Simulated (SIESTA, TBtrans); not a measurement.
# 17 atomic layers of InP(001), P-terminated, between Au(100) leads (relaxed at zero bias, lead layers held): electron transport, part 3 of 3

A study of how the conductance of 17 atomic layers of InP(001), P-terminated, between Au(100) leads (relaxed at zero bias, lead layers held) changes with the level of theory. The current runs along the third cell vector; the first and last atoms are layers of the leads.

SIESTA 5.4.2 and TBtrans 5.4.2; PBE, numerical atomic orbitals (DZP), PseudoDojo norm-conserving files converted to PSML; other levels are named step by step (the session's first sound run).

So far, conductance (G₀): step 5 (transmission at zero bias, case PBE, DZP, periodic) 0.00299. Also open channels of the lead: step 5 1.92.

**6. The junction at zero bias, case basis SZP**

This step: PBE, numerical atomic orbitals (SZP), PseudoDojo norm-conserving files converted to PSML; periodic run of the junction (SIESTA 5.4.2).

Changed here: basis SZP. A smaller basis is cheaper as a rule and a larger one more complete; the conductance shows what that is worth. The electrode was run again at this level first.

The input, DEV.fdf:

```
SystemLabel DEV
NumberOfAtoms 43
NumberOfSpecies 3
%block ChemicalSpeciesLabel
  1 79 Au
  2 15 P
  3 49 In
%endblock ChemicalSpeciesLabel
LatticeConstant 1.0 Ang
%block LatticeVectors
  4.170000 0.000000 0.000000
  0.000000 4.170000 0.000000
  0.000000 0.000000 51.880732
%endblock LatticeVectors
AtomicCoordinatesFormat Ang
%block AtomicCoordinatesAndAtomicSpecies
  0.000000 0.000000 1.042500 1
  2.085000 2.085000 1.042500 1
  2.085000 0.000000 3.127500 1
  0.000000 2.085000 3.127500 1
  0.000000 0.000000 5.212500 1
  2.085000 2.085000 5.212500 1
  2.085000 0.000000 7.297500 1
  0.000000 2.085000 7.297500 1
  0.000000 0.000000 9.306416 1
  2.085000 2.085000 9.301735 1
  2.085000 -0.000000 11.220860 1
  -0.000000 2.085000 11.569425 1
  0.000000 -0.000000 12.926920 2
  2.085000 -0.000000 14.461769 3
  2.085000 2.085000 15.919680 2
  -0.000000 2.085000 17.407435 3
  0.000000 -0.000000 18.887509 2
  2.085000 -0.000000 20.389001 3
  2.085000 2.085000 21.889281 2
  0.000000 2.085000 23.394447 3
  0.000000 0.000000 24.897804 2
  2.085000 -0.000000 26.401095 3
  2.085000 2.085000 27.906460 2
  0.000000 2.085000 29.406772 3
  -0.000000 -0.000000 30.908383 2
  2.085000 -0.000000 32.388137 3
  2.085000 2.085000 33.875837 2
  -0.000000 2.085000 35.333405 3
  0.000000 0.000000 36.869593 2
  2.085000 0.000000 38.229172 1
  -0.000000 2.085000 38.580653 1
  0.000000 0.000000 40.510597 1
  2.085000 2.085000 40.517765 1
  2.085000 -0.000000 42.548669 1
  0.000000 2.085000 42.550069 1
  0.000000 0.000000 44.583232 1
  2.085000 2.085000 44.583232 1
  2.085000 0.000000 46.668232 1
  0.000000 2.085000 46.668232 1
  0.000000 0.000000 48.753232 1
  2.085000 2.085000 48.753232 1
  2.085000 0.000000 50.838232 1
  0.000000 2.085000 50.838232 1
%endblock AtomicCoordinatesAndAtomicSpecies
XC.Functional GGA
XC.Authors PBE
PAO.BasisSize SZP
PAO.EnergyShift 0.01 Ry
PAO.SplitNorm 0.15
Mesh.Cutoff 300 Ry
ElectronicTemperature 300 K
Spin non-polarized
MaxSCFIterations 200
SCF.MustConverge true
SCF.DM.Tolerance 0.0001
SCF.H.Tolerance 0.001 eV
SCF.Mixer.Method Pulay
SCF.Mixer.Weight 0.05
SCF.Mixer.History 10
WriteMullikenPop 1
%block kgrid.MonkhorstPack
  6 0 0 0.0
  0 6 0 0.0
  0 0 2 0.0
%endblock kgrid.MonkhorstPack
%block TS.Elecs
  Left
  Right
%endblock TS.Elecs
%block TS.Elec.Left
  HS ELEC.TSHS
  DM-init bulk
  chemical-potential Left
  semi-inf-direction -A3
  electrode-position 1
  bulk true
  Eta 0.0001 eV
  Out-of-core true
  tbt.Out-of-core false
%endblock TS.Elec.Left
%block TS.Elec.Right
  HS ELEC.TSHS
  DM-init bulk
  chemical-potential Right
  semi-inf-direction +A3
  electrode-position end -1
  bulk true
  Eta 0.0001 eV
  Out-of-core true
  tbt.Out-of-core false
%endblock TS.Elec.Right
%block TS.ChemPots
  Left
  Right
%endblock TS.ChemPots
%block TS.ChemPot.Left
  mu V/2
  contour.eq
    begin
      C-Left
      T-Left
    end
%endblock TS.ChemPot.Left
%block TS.Contour.C-Left
  part circle
  from -130.0 eV + V/2 to -10 kT + V/2
  points 40
  method g-legendre
%endblock TS.Contour.C-Left
%block TS.Contour.T-Left
  part tail
  from prev to inf
  points 10
  method g-fermi
%endblock TS.Contour.T-Left
%block TS.ChemPot.Right
  mu -V/2
  contour.eq
    begin
      C-Right
      T-Right
    end
%endblock TS.ChemPot.Right
%block TS.Contour.C-Right
  part circle
  from -130.0 eV - V/2 to -10 kT - V/2
  points 40
  method g-legendre
%endblock TS.Contour.C-Right
%block TS.Contour.T-Right
  part tail
  from prev to inf
  points 10
  method g-fermi
%endblock TS.Contour.T-Right
TS.Elecs.Neglect.Principal true
TS.Contours.Eq.Pole 2.5 eV
%block TS.Contours.nEq
  neq
%endblock TS.Contours.nEq
%block TS.Contour.nEq.neq
  part line
  from -|V|/2 - 5 kT to |V|/2 + 5 kT
  delta 0.02 eV
  method mid-rule
%endblock TS.Contour.nEq.neq
Diag.ParallelOverK true
SaveElectrostaticPotential true
DM.UseSaveDM true
SolutionMethod diagon
TS.HS.Save true
```

Run with:

```sh
$ OMP_NUM_THREADS=1 mpirun -n 4 siesta DEV.fdf > szp.scf0.out
```

Log:

```text
[...]
initatomlists: Number of atoms, orbitals, and projectors:     43   531   956
siesta: k-grid: Number of k-points = 46
Attempting to read DM from file... Failed...
InitMesh: MESH = 48 x 48 x 576 = 1327104
[...]
iscf     Eharris(eV)        E_KS(eV)     FreeEng(eV)     dDmax    Ef(eV) dHmax(eV)
[...]
scf:   27  -120959.577318  -120959.577317  -120959.595980  0.000069 -2.556642  0.002051
   scf:   28  -120959.577318  -120959.577318  -120959.595981  0.000040 -2.556680  0.001843
   scf:   29  -120959.577319  -120959.577318  -120959.595981  0.000023 -2.556692  0.001274
   scf:   30  -120959.577320  -120959.577319  -120959.595982  0.000055 -2.556802  0.000577
[...]
SCF Convergence by DM+H criterion
max |DM_out - DM_in|         :     0.0000551723
max |H_out - H_in|      (eV) :     0.0005773033
SCF cycle converged after 30 iterations
siesta:         Total = -120959.577319
siesta:         Fermi =      -2.556802
Job completed
```

Run time: 4.7 min. Hardware: 4 MPI ranks of Arm Neoverse V1, shared host; peak memory 1.4 GiB.

Numbers from this step:

```yaml
free_energy: -120959.5960 eV
fermi_energy: -2.557 eV
orbitals: 531
lead_step: -0.02769 eV
```

Counted from each run's Fermi level, the end layer's on-site energies lie 0.028 eV from those of the bulk electrode, a small step on average. The largest force on an atom between the electrode layers is 0.67 eV/Å.

**7. T(E) at 0 V, case basis SZP**

This step: PBE, numerical atomic orbitals (SZP), PseudoDojo norm-conserving files converted to PSML; Hamiltonian of the periodic cell between leads' self-energies (TBtrans 5.4.2).

The input, TBT.fdf:

```
TS.Voltage 0 eV
TBT.HS DEV.TSHS
%block TBT.k
  12 0 0 0.0
  0 12 0 0.0
  0 0 1 0.0
%endblock TBT.k
%block TBT.Contour.line
  from -1.02 eV to 1.02 eV
  delta 0.04 eV
  method mid-rule
%endblock TBT.Contour.line
TBT.T.Bulk true
TBT.DOS.Gf true
TBT.T.Eig 0
TBT.Elecs.Eta 0.0001 eV
%include DEV.fdf
```

Run with:

```sh
$ OMP_NUM_THREADS=1 mpirun -n 4 tbtrans TBT.fdf > szp.tbt0.out
```

Log:

```text
[set-up: chosen lines alone; mixer, timer, moment and ruler lines and repeats of a warning are left out throughout]
                           *  WELCOME TO TBtrans  *
reinit: Reading from file TBT.fdf
reinit: System Label: DEV
tbt: Number of transport k-points = 74
tbt: Electronic temperature (reference)             =  300.0000 K
tbt: No applied bias
tbt:           >> Electrodes <<
tbt: >> Left
tbt:   Chemical shift                               =    0.000000 eV
tbt:   Electronic temperature                       =  300.000000 K
[...]
tbt:   Electronic temperature                       =  300.000000 K
tbt:   Electrode self-energy imaginary Eta          =  0.1000E-03 eV
ts:              >> TBtrans contour <<
 Left principal cell is perfect!
 Right principal cell is perfect!
Region (27): [A]-device
  [ 9 -- 35 ]
  [ 1 -- 8 ]
  [ 9 -- 14 ]
  [ 36 -- 43 ]
  [ 29 -- 35 ]
Region (5): [TRI] device region
tbt: [memory] sum of electrode and sparse: 7.857 MB
tbt: Estimated file size of DEV.TBT.nc: 7.697 MB
[...]
Currents (ensure entire Fermi function window):
Left -> Right, V [V] / I [A]:  0.00000     V /  0.00000     A
Left -> Right, V [V] / P [W]:  0.00000     V /  0.00000     W
```

It took 2.1 min on 4 MPI ranks; peak memory 0.2 GiB.

Numbers from this step:

```
transmission at the Fermi level : 0.002335
open channels of the lead       : 1.868
conductance                     : 0.002334 G₀
conductance per area            : 1.04e12 S/m²
```

One spin. The transmission by energy, zero at the Fermi level:

| energy (eV) | transmission |
| --- | --- |
| -1.000 | 0.0426 |
| -0.960 | 0.0345 |
| -0.880 | 0.00997 |
| -0.840 | 0.00813 |
| -0.800 | 0.00703 |
| -0.720 | 0.00609 |
| -0.680 | 0.00595 |
| -0.640 | 0.00602 |
| -0.560 | 0.00693 |
| -0.520 | 0.00515 |
| -0.440 | 0.00421 |
| -0.400 | 0.00380 |
| -0.360 | 0.00370 |
| -0.280 | 0.00313 |
| -0.240 | 0.00293 |
| -0.200 | 0.00272 |
| -0.120 | 0.00246 |
| -0.080 | 0.00237 |
| -0.040 | 0.00232 |
| 0.000 | 0.00234 |
| 0.040 | 0.00231 |
| 0.080 | 0.00232 |
| 0.120 | 0.00237 |
| 0.200 | 0.00260 |
| 0.240 | 0.00277 |
| 0.280 | 0.00303 |
| 0.360 | 0.00373 |
| 0.400 | 0.00426 |
| 0.440 | 0.00497 |
| 0.520 | 0.00733 |
| 0.560 | 0.00930 |
| 0.640 | 0.0166 |
| 0.680 | 0.0238 |
| 0.720 | 0.0311 |
| 0.800 | 0.0445 |
| 0.840 | 0.0485 |
| 0.880 | 0.0504 |
| 0.960 | 0.0608 |
| 1.000 | 0.0786 |

The conductance is 0.00233 G0, 22 % under that of the case PBE, DZP, periodic. A single transverse k-point gives 80 % of T at the Fermi level, so the value hangs on the mesh. Per area that is a resistance of 0.962 Ω µm².

**8. Levels compared**

This step: transmission of one junction over levels of basis, functional and code, with cost (SIESTA post-processed).

The levels are set side by side. They share one geometry, unless a row names other leads, so they differ by the settings that each row names.

Times from shared hosts. Ladder, by row:

| level | program | T at E_F, sum over listed spins | conductance (G0) | r.m.s. of T(E) from the first row | core-minutes, all zero-bias steps |
| --- | --- | --- | --- | --- | --- |
| PBE, DZP, periodic | TBtrans | 0.002962 | 0.00299 | 0 | 67.66 |
| basis SZP | TBtrans | 0.002335 | 0.002334 | 0.007764 | 27.82 |

1e-10 stands for smaller values and for energies where a level's lead has no channel. Transmission against energy, zero at the Fermi level:

| energy (eV) | PBE, DZP, periodic | basis SZP |
| --- | --- | --- |
| -1.000 | 0.0411 | 0.0426 |
| -0.920 | 0.0363 | 0.0104 |
| -0.880 | 0.00917 | 0.00997 |
| -0.800 | 0.00813 | 0.00703 |
| -0.720 | 0.00692 | 0.00609 |
| -0.640 | 0.00679 | 0.00602 |
| -0.600 | 0.00712 | 0.00663 |
| -0.520 | 0.00712 | 0.00515 |
| -0.440 | 0.00572 | 0.00421 |
| -0.360 | 0.00470 | 0.00370 |
| -0.320 | 0.00450 | 0.00339 |
| -0.240 | 0.00385 | 0.00293 |
| -0.160 | 0.00336 | 0.00257 |
| -0.120 | 0.00319 | 0.00246 |
| -0.040 | 0.00298 | 0.00232 |
| 0.000 | 0.00296 | 0.00234 |
| 0.040 | 0.00298 | 0.00231 |
| 0.120 | 0.00307 | 0.00237 |
| 0.160 | 0.00321 | 0.00248 |
| 0.240 | 0.00370 | 0.00277 |
| 0.320 | 0.00465 | 0.00334 |
| 0.360 | 0.00532 | 0.00373 |
| 0.440 | 0.00757 | 0.00497 |
| 0.520 | 0.0122 | 0.00733 |
| 0.600 | 0.0210 | 0.0122 |
| 0.640 | 0.0269 | 0.0166 |
| 0.720 | 0.0414 | 0.0311 |
| 0.800 | 0.0473 | 0.0445 |
| 0.880 | 0.0522 | 0.0504 |
| 0.920 | 0.0615 | 0.0524 |
| 1.000 | 0.111 | 0.0786 |

**9. Outcome**

| Item | Value |
| --- | --- |
| conductance, PBE, DZP, periodic | 0.00299 G₀ |
| conductance, basis SZP | 0.00233 G₀ |
| largest force component left on a free atom in the relaxation shown, at its settings | 0.0974 eV/Å |

The conductance is 0.00299 G0 by PBE, DZP, periodic and spans 0.00233 (basis SZP) to 0.00299 G0 (PBE, DZP, periodic) over the 2 levels of the ladder counted here; side tests aren't counted. So the choice matters moderately. In the case PBE, DZP, periodic the junction passes 0.16 % of what the lead's channels allow. Among rungs that give a conductance the cost spans 28 to 68 core-minutes on shared hosts, where costs within about 30 % count as alike and the number of cycles enters too; no other level comes within 10 % of the conductance by PBE, DZP, periodic. The transverse mesh and the energy step were not refined, so the conductance is not shown to be converged. The barrier is strained to the lead's lattice, with one termination and registry; semilocal functionals give it too small a gap. Spin-orbit coupling is left out. Of the session's 8 records, 1 is not shown: repeated electrode runs and relaxations, cycles of the same form as earlier ones, some side tests of settings, or summaries that rest on unsound runs.

[Logs are printed without paths, hosts, clocks, repeated set-up lines and the standing remarks that a program may print on its own settings, such as how far it seeks lower states.]

[Hosts, paths, dates, database ids (printed as entryN), source tags and the programs' standing remarks are cut or masked in the printed files.]

[The hand estimate by Mott's formula is printed only where it lies within 25 % of the full integral.]
